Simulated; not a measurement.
# What HfTe2 in P4_2/nmc, a phase reached by a soft mode distorts into

Aim: this structure of HfTe2 in P4_2/nmc, a phase reached by a soft mode is to be tested for unstable modes, and one is followed downhill.

Main program and level: unnamed code; DFT PBEsol, scalar-relativistic, plane waves, PAW; PAW set soft_1.

The structure was built from a prototype and need not be the compound's stable phase.

## Step 1: The structure

The structure is tetragonal, space group P4_2/nmc (No. 137). The conventional cell has a = 4.909 Å, b = 4.909 Å, c = 7.200 Å, α = 90.00°, β = 90.00°, γ = 90.00°. Nearest to Hf lie 8 Te at 2.87 to 3.24 Å. Nearest to Te lie 4 Hf at 2.87 to 3.24 Å. Farther neighbours and most contacts between anions are not listed.

## Step 2: Modes at Γ

This phase was reached earlier by freezing in an unstable mode of a structure of higher symmetry and relaxing. Its zone-centre modes can show that it is still unstable.

input.yaml

```yaml
crystal:
  lattice:
    - [4.9090731422, 0.0, 0.0]
    - [0.0, 4.9090731422, 0.0]
    - [0.0, 0.0, 7.1995072416]
  atoms:
    - { symbol: Hf, position: [0.5, 0.5, 0.5] }
    - { symbol: Hf, position: [0.0, 0.0, 0.0] }
    - { symbol: Te, position: [0.0, 0.5, 0.7067918075] }
    - { symbol: Te, position: [0.5, 0.0, 0.2932081925] }
    - { symbol: Te, position: [0.0, 0.5, 0.2067918075] }
    - { symbol: Te, position: [0.5, 0.0, 0.7932081925] }
kpoints:
  mp_grid: { grid: [8, 8, 6] }
hamiltonian:
  xc: pbesol
  pseudopotentials: { kind: paw, paw: { folder: soft_1 }, xc_functional: pbe }
scf:
  occupations: { method: methfessel_paxton, width: 0.2 }
output:
  eigenvalues: true
phonons:
  method: dfpt
```

Run with:

```console
$ dft run input.yaml --threads 4 --pin off --max-ram 10240MiB --backend cpu --events-out ev --progress --plain --runs-dir out
```

Numbers of over 12 decimals in the logs are rounded to 6 here.

The log of the run:

```text
zone centre: on kpoints.mp_grid the ground state, and the responses unless they are solved on pairs of k-points, stand on 100 of the mesh's 384 k-points, reduced under 4 symmetry operations, with k and −k counted as one. Each operation leaves every solved displacement unchanged or reverses it
Engine: dft, aarch64-unknown-linux-gnu
Pseudopotentials: kind: paw
Pseudopotential: Hf, paw, valence charge 26, recommended cutoff 420 eV (normal), soft_1/Hf.paw
Pseudopotential: Te, paw, valence charge 16, recommended cutoff 420 eV (normal), soft_1/Te.paw
Functional definition: PBEsol
  exchange = pbesol_x
  correlation = pbesol_c
Crystal: 6 atoms, lattice volume = 173.501 Å³
Basis set: ecut = 420 eV, 3421 PW (Γ), exchange–correlation on 72×72×100 points (8 copies of the dense FFT grid, shifted against one another)
Bands: 70, of which v1, the nominal top of the filled ones, is band 58 counted from 1 (57 counted from 0)
Symmetry: 16 space group operations
k-points: 100 of 384 (irreducible under 4 space group operations, time reversal used)
Non-local potential: Hf, projectors of the file, l = 0: 3, l = 1: 2, l = 2: 2, l = 3: 3
Non-local potential: Te, projectors of the file, l = 0: 2, l = 1: 2, l = 2: 2, l = 3: 1
PAW form: soft (Blöchl's): semilocal exchange-correlation on the pseudo side does not see the compensation charge
PAW frozen core: Hf, regenerated for the run's functional, and the local potential with it (the file was generated under x = pbe(κ = 0.804, μ = 0.219515), c = pbe(β = 0.066725))
PAW frozen core: Te, regenerated for the run's functional, and the local potential with it (the file was generated under x = pbe(κ = 0.804, μ = 0.219515), c = pbe(β = 0.066725))
PAW one-centre angular grid: Hf, 590 points (default); XC on 64 Gauss nodes
PAW one-centre angular grid: Te, 590 points (default); XC on 64 Gauss nodes
Initial density: superposition of atomic densities (chi_scale 0.1, normalization cell, long waves kept (reshape's long-wave potential 0.00 eV rms))
Initial wavefunctions: pseudopotential atomic-orbital guess
Functional: x = pbesol(κ = 0.804, μ = 0.123457), c = pbesol(β = 0.046)
SCF iter   1: F=—  HF=-58811.671712 eV  |F-HF|=—  |Δ(HF+E_count)|=         —  Δρ=7.93e-2  dr2=2.78e1  ethr=3.10e-3  ⟨swp⟩=6.0  Hψ=24417  notcnv=0
preconditioner: auto → LDOS  [metal: Δε(μ)=0.013 eV  Ē_g=12.533 eV  σ=0.200 eV  W_gap=0.05  n_scr=44 (ndim 8)  ℏωp=21.8 eV  f_vac=0.047  D(μ)=6.53/eV (n_scr^D=48)  β→1.0]
SCF iter   2: F=—  HF=-58808.486396 eV  |F-HF|=—  |Δ(HF+E_count)|=    3.19e0  S|Δr|=    0.00e0  Δρ=4.68e-2  dr2=5.43e0  ethr=3.10e-3  ⟨swp⟩=4.1  Hψ=16171  notcnv=0  defer=297
preconditioner: auto → Resta (q_TF=auto, 2.551 Å⁻¹)  ε∞=5.2  [insulator: Δε(μ)=0.195 eV  Ē_g=10.633 eV  σ=0.200 eV  W_gap=0.58  n_scr=44 (ndim 8)  ℏωp=21.8 eV  f_vac=0.058  D(μ)=0.35/eV (n_scr^D=0)  ε∞_Penn≈5.2  β→0.5]
SCF iter   3: F=—  HF=-58806.906154 eV  |F-HF|=—  |Δ(HF+E_count)|=    1.58e0  S|Δr|=    0.00e0  Δρ=9.02e-3  dr2=2.33e-1  ethr=3.10e-3  ⟨swp⟩=3.0  Hψ=14219  notcnv=0  defer=333
SCF iter   4: F=—  HF=-58806.880188 eV  |F-HF|=—  |Δ(HF+E_count)|=   2.60e-2  S|Δr|=    0.00e0  Δρ=4.78e-3  dr2=5.68e-2  ethr=2.01e-4  ⟨swp⟩=2.2  Hψ=10059  notcnv=0  defer=329
SCF iter   5: F=—  HF=-58806.875593 eV  |F-HF|=—  |Δ(HF+E_count)|=   4.59e-3  S|Δr|=    0.00e0  Δρ=1.69e-3  dr2=1.07e-2  ethr=4.90e-5  ⟨swp⟩=2.0  Hψ=9655  notcnv=0  defer=329
SCF iter   6: F=—  HF=-58806.873126 eV  |F-HF|=—  |Δ(HF+E_count)|=   2.47e-3  S|Δr|=    0.00e0  Δρ=5.33e-4  dr2=1.24e-3  ethr=9.18e-6  ⟨swp⟩=2.0  Hψ=12446  notcnv=0  defer=329
SCF iter   7: F=—  HF=-58806.873308 eV  |F-HF|=—  |Δ(HF+E_count)|=   1.81e-4  S|Δr|=    0.00e0  Δρ=1.66e-4  dr2=1.04e-4  ethr=1.07e-6  ⟨swp⟩=2.0  Hψ=9639  notcnv=0  defer=329
SCF iter   8: F=—  HF=-58806.873375 eV  |F-HF|=—  |Δ(HF+E_count)|=   6.73e-5  S|Δr|=    0.00e0  Δρ=5.81e-5  dr2=1.36e-5  ethr=8.98e-8  ⟨swp⟩=2.0  Hψ=12457  notcnv=0  defer=329
SCF iter   9: F=—  HF=-58806.873372 eV  |F-HF|=—  |Δ(HF+E_count)|=   2.47e-6  S|Δr|=    0.00e0  Δρ=1.93e-5  dr2=6.60e-7  ethr=1.17e-8  ⟨swp⟩=2.0  Hψ=12454  notcnv=0  defer=329
SCF iter  10: F=—  HF=-58806.873377 eV  |F-HF|=—  |Δ(HF+E_count)|=   4.28e-6  S|Δr|=    0.00e0  Δρ=5.23e-6  dr2=9.16e-8  ethr=5.69e-10  ⟨swp⟩=2.0  Hψ=12815  notcnv=0  defer=329
SCF iter  11: F=—  HF=-58806.873377 eV  |F-HF|=—  |Δ(HF+E_count)|=   8.87e-8  S|Δr|=    0.00e0  Δρ=8.60e-7  dr2=1.52e-9  ethr=7.90e-11  ⟨swp⟩=2.0  Hψ=9687  notcnv=0  defer=329
SCF iter  12: F=—  HF=-58806.873377 eV  |F-HF|=—  |Δ(HF+E_count)|=   2.68e-9  S|Δr|=    0.00e0  Δρ=2.06e-7  dr2=9.72e-11  ethr=1.31e-12  ⟨swp⟩=2.6  Hψ=12621  notcnv=0  defer=329
SCF iter  13: F=-58806.873377 eV  HF=-58806.873377 eV  |F-HF|=7.28e-12  |Δ(HF+E_count)|=  4.37e-11  S|Δr|=    0.00e0  Δρ=6.19e-8  dr2=7.87e-12  ethr=1.00e-12  ⟨swp⟩=14.1  Hψ=39857  notcnv=0
SCF 1 converged in 13 iterations: F = -58806.873377 eV  dr2 = 7.87e-12
  greatest PAW one-centre occupation: 0.998 electrons in one spin orbital (limit 2), on the Hf atom at site 1 (counted from 0), in its partial waves of l = 3
DFPT response loops at Γ: preconditioner auto → Kerker (q_TF=auto, 2.551 Å⁻¹) (partly filled bands, converged f_vac=0.068); β = 1.00, the filter's whole step (`scf.mixing.beta` (0.50) is not read by the response loops under this deck's `scf.mixing.preconditioner`; to damp them name `kerker` or `kerker_dos`, under which they read `scf.mixing.beta`, and type it under 1.00, their step now; both keys bind the ground state too); Broyden in place of MSR1
SCF converged after 13 iterations
Stability not checked: this state was not tested for a lower state beside it, because cold or Methfessel-Paxton smearing, or corrected tetrahedra, fill the levels in a way that the test cannot read (fill_not_monotonic; see scf.lower_state_search)
Free energy (F): -58806.873377 eV
Harris-Foulkes:  -58806.873377 eV  (|F-HF|=7.28e-12)
Internal energy: -58806.879893 eV  (E = F + TS)
E sigma→0 (E₀):  -58806.875006 eV
Entropy (-TS):   0.006517 eV (1.086 meV/atom)
Fermi energy:    11.659609 eV
--- Per-component energies (eV) ---
  E_band       = -1262.610105
  E_kinetic    = 1505.936669
  E_local      = -21812.835780  (includes V_loc(G=0)·N_el)
  E_nonlocal   = 407.776964
  E_hartree    = 10631.671997
  E_xc         = -1013.784144
  E_vxc        = -915.215460  (∫ρ·V_xc dr)
  E_paw        = -33529.186867  (= ΣΔE_a)
  E_vpaw       = -1711.616603  (= ΣTr[D̂ρ^β])
  E_aug_tail   = 0.000517  (compensation charges beyond the density's cutoff)
  E_ewald      = -15000.460607
  E_core_change = 4.001357  (= ΣΔE_core)
  E_smearing   = 0.006517  (= −TS)
  E_closure    = -0.000000  (closes the sum)
  Σ components = -58806.873377   (vs F -58806.873377, Δ=0.00e0)
--- Band table (eV; the first three rows and the last of 100) ---
  k-point 0: bands = [... 54 lower, 10.8751, 11.1309, 11.4002, 11.8291, 11.8291, 11.9843, 12.6602, 13.8035, ... 8 higher]
  k-point 1: bands = [... 54 lower, 10.1955, 11.2201, 11.2985, 11.8461, 11.8461, 12.0217, 12.6043, 13.0257, ... 8 higher]
  k-point 2: bands = [... 54 lower, 10.3168, 10.4535, 11.4807, 11.8711, 11.8711, 12.1285, 12.4027, 12.4618, ... 8 higher]
  k-point 99: bands = [... 54 lower, 10.3272, 10.3272, 11.5411, 11.5411, 12.8041, 12.8041, 13.3131, 13.3131, ... 8 higher]
--- Phonons (Γ-DFPT): 5 representative perturbations + reference, on 100 of 384 k-points (Σ response iterations 18) ---
  k mesh reduced under 4 symmetry operations, with k and −k counted as one. Each operation leaves every solved displacement unchanged or reverses it
  ASR residual: 1.827e-4 → 0.000e0 eV/Å²; symmetrization residual: 2.799e-5 eV/Å²
  ASR residual per site (eV/Å²): 1.33e-4 1.33e-4 1.83e-4 1.83e-4 1.83e-4 1.83e-4
  Γ frequencies (cm⁻¹): -31.39 -31.39 0.00 0.00 0.00 6.99 6.99 72.12 72.12 90.18 93.86 117.52 131.11 147.28 147.28 148.82 174.66 174.66
  non-analytic LO–TO correction: not included (Born effective charges unavailable; polar crystals: no LO–TO splitting at Γ)
```

Elapsed: 4.9 min, on 4 threads of Arm Neoverse V1, shared host; peak memory 3.4 GiB; 19 min of CPU time.

Reading the cycles: dr2 is the Hartree energy of the density residual (eV), the measure of convergence; HF is the Harris–Foulkes estimate of the energy, which meets the free energy F at convergence.

This step gave:

- volume per atom: 28.92 Å³
- gap on the k-mesh: 0 eV
- sum-rule residual before enforcement: 1.83e-4 eV/Å²
- point group: 4/mmm
- highest optical mode at the zone centre (no LO-TO term): 174.7 cm⁻¹
- lowest optical zone-centre mode: -31.39 cm⁻¹

Patterns of degenerate modes are one choice out of their space. The modes at Γ (shares of kinetic energy by element, %) (negative means imaginary):

```tsv
mode	frequency (cm⁻¹)	symmetry	Hf %	Te %
1	-31.4	Eu	20	80
2	-31.4	Eu	20	80
3	0.0	acoustic	41	59
4	0.0	acoustic	41	59
5	0.0	acoustic	41	59
6	7.0	Eg	63	37
7	7.0	Eg	63	37
8	72.1	Eg	22	78
9	72.1	Eg	22	78
10	90.2	B1g	68	32
11	93.9	A1g	0	100
12	117.5	A2u	59	41
13	131.1	B2u	0	100
14	147.3	Eu	39	61
15	147.3	Eu	39	61
16	148.8	B1g	32	68
17	174.7	Eg	15	85
18	174.7	Eg	15	85
```

Displacements in mode 2 (-31.4 cm⁻¹), the largest set to 1:
```
Hf1  0.01 -0.45  0.00
Hf2  0.01 -0.45  0.00
Te3  0.01  1.00  0.00
Te4 -0.02 -0.37  0.00
Te5 -0.02 -0.37  0.00
Te6  0.01  1.00  0.00
```

Displacements in mode 10 (90.2 cm⁻¹), the largest set to 1:
```
Hf1  0.00  0.00  1.00
Hf2  0.00  0.00 -1.00
Te3  0.00  0.00  0.57
Te4  0.00  0.00  0.57
Te5  0.00  0.00 -0.57
Te6  0.00  0.00 -0.57
```

Before it was imposed, the acoustic sum rule was missed by 1.8e-4 eV/Å². Small misses are needed for a sound result but don't prove that mesh and cutoff are converged. The lowest optical mode is imaginary, 31.4i cm⁻¹, so the energy falls along it.

## Step 3: The mode frozen in, largest atomic shift 0 Å

The mode followed lies at Γ with frequency 31.4i cm⁻¹ and is 2-fold degenerate, the softest among the wavevectors solved. At small amplitude the distorted cell has space group no. 41 by a symmetry search on the positions. The undistorted cell that holds it gives the zero of energy on the same k mesh.

Changes to input.yaml since step 2:

```diff
@@ -20,4 +20,4 @@
 output:
+  forces: true
+  stress: true
   eigenvalues: true
-phonons:
-  method: dfpt
```

The log of the run:

```text
[...]
Crystal: 6 atoms, lattice volume = 173.501 Å³
Basis set: ecut = 420 eV, 3421 PW (Γ), exchange–correlation on 72×72×100 points (8 copies of the dense FFT grid, shifted against one another)
Bands: 70, of which v1, the nominal top of the filled ones, is band 58 counted from 1 (57 counted from 0)
Symmetry: 16 space group operations
[...]
k-points: 60 of 384
[...]
k-point 0: bands = [... 54 lower, 10.8751, 11.1309, 11.4002, 11.8291, 11.8291, 11.9843, 12.6602, 13.8035, ... 8 higher]
  k-point 1: bands = [... 54 lower, 10.1955, 11.2201, 11.2985, 11.8461, 11.8461, 12.0217, 12.6043, 13.0257, ... 8 higher]
  k-point 2: bands = [... 54 lower, 10.3168, 10.4535, 11.4807, 11.8711, 11.8711, 12.1285, 12.4027, 12.4618, ... 8 higher]
  k-point 59: bands = [... 54 lower, 10.3271, 10.3271, 11.5411, 11.5411, 12.8041, 12.8041, 13.3131, 13.3131, ... 8 higher]
[key lines of the parts left out:]
SCF converged after 11 iterations
Free energy (F): -58806.873377 eV
Fermi energy:    11.659608 eV
P = ⅓ Tr σ = -0.0007 GPa (-0.007 kbar)
```

Elapsed: 19 s, on 4 threads; peak memory 0.87 GiB.

Numbers from this step:

```yaml
pressure: -6.84e-4 GPa
energy_from_the_undistorted_cell: 0 meV/atom
```

The run ends at a pressure of 0.00 GPa.

## Step 4: The mode frozen in, largest atomic shift 0.22 Å

The atoms are moved along the unstable eigenvector, the largest shift by 0.22 Å, with the cell fixed.

input.yaml, the sections that differ from step 3:

```yaml
crystal:
  lattice:
    - [4.9090731422, 0.0, 0.0]
    - [0.0, 4.9090731422, 0.0]
    - [0.0, 0.0, 7.1995072416]
  atoms:
    - { symbol: Hf, position: [0.5191073934, 0.5191073934, 0.5] }
    - { symbol: Hf, position: [0.0191073934, 0.0191073934, 0.0] }
    - { symbol: Te, position: [0.0153696818, 0.4579030281, 0.7067918075] }
    - { symbol: Te, position: [0.4579030281, 0.0153696818, 0.2932081925] }
    - { symbol: Te, position: [-0.0420969719, 0.5153696818, 0.2067918075] }
    - { symbol: Te, position: [0.5153696818, -0.0420969719, 0.7932081925] }
# kpoints, hamiltonian, scf, output: as in step 3
```

The log of the run:

```text
[...]
Crystal: 6 atoms, lattice volume = 173.501 Å³
Basis set: ecut = 420 eV, 3421 PW (Γ), exchange–correlation on 72×72×100 points (8 copies of the dense FFT grid, shifted against one another)
Bands: 70, of which v1, the nominal top of the filled ones, is band 58 counted from 1 (57 counted from 0)
Symmetry: 4 space group operations
[...]
k-points: 84 of 384 (time reversal used)
[...]
k-point 0: bands = [... 54 lower, 10.6202, 11.2231, 11.3985, 11.7371, 11.8767, 12.2502, 12.6257, 13.3513, ... 8 higher]
  k-point 1: bands = [... 54 lower, 10.2917, 11.1600, 11.3079, 11.7896, 11.8871, 12.2531, 12.5777, 13.0056, ... 8 higher]
  k-point 2: bands = [... 54 lower, 10.3487, 10.4560, 11.5331, 11.7788, 11.9143, 12.2215, 12.4728, 12.5565, ... 8 higher]
  k-point 83: bands = [... 54 lower, 10.4971, 10.4971, 11.3936, 11.3936, 12.8008, 12.8008, 13.3269, 13.3269, ... 8 higher]
[key lines of the parts left out:]
SCF converged after 10 iterations
Free energy (F): -58806.891322 eV
Fermi energy:    11.702569 eV
P = ⅓ Tr σ = 0.0687 GPa (0.687 kbar)
```

Run time: 38 s. Hardware: 4 threads; peak memory 0.99 GiB; 2.5 min of CPU time.

This step gave:

```
pressure                         : 0.06870 GPa
energy from the undistorted cell : -2.841 meV/atom
```

The energy, extrapolated to zero smearing, is -2.84 meV/atom against the undistorted cell.

The run ends at a pressure of 0.07 GPa, with forces up to 0.22 eV/Å.

## Step 5: Energy along the mode, all amplitudes (two of the runs are shown above)

An imaginary frequency means negative curvature, so the energy should fall and then rise again as anharmonic terms take over.

Numbers from this step:

| Item | Value |
| --- | --- |
| depth at the lowest point sampled | 2.841 meV/atom |
| largest atomic shift at that point | 0.22 Å |

Table of energy from the parent by largest atomic shift:

```tsv
largest atomic shift (Å)	energy from the parent (meV/atom)
0.000	0
0.040	-0.294
0.080	-1.08
0.140	-2.58
0.220	-2.84
0.320	5.00
```

Displacement at unit largest shift by atom:

```tsv
atom	x (Å)	y (Å)	z (Å)	size
Hf1	0.426	0.426	0.000	0.602
Hf2	0.426	0.426	0.000	0.602
Te3	0.343	-0.939	0.000	1.000
Te4	-0.939	0.343	0.000	1.000
Te5	-0.939	0.343	0.000	1.000
Te6	0.343	-0.939	0.000	1.000
```

The lowest of the steps tried is at 0.22 Å, 2.84 meV/atom below the parent; the bottom of the well need not coincide with a step.

(Continued in part 2 of 2.)

[Logs are printed without paths, hosts, clocks, repeated set-up lines and the standing remarks that a program may print on its own settings, such as how far it seeks lower states.]

[Hosts, paths, dates, database ids (printed as entryN), source tags and the programs' standing remarks are cut or masked in the printed files.]
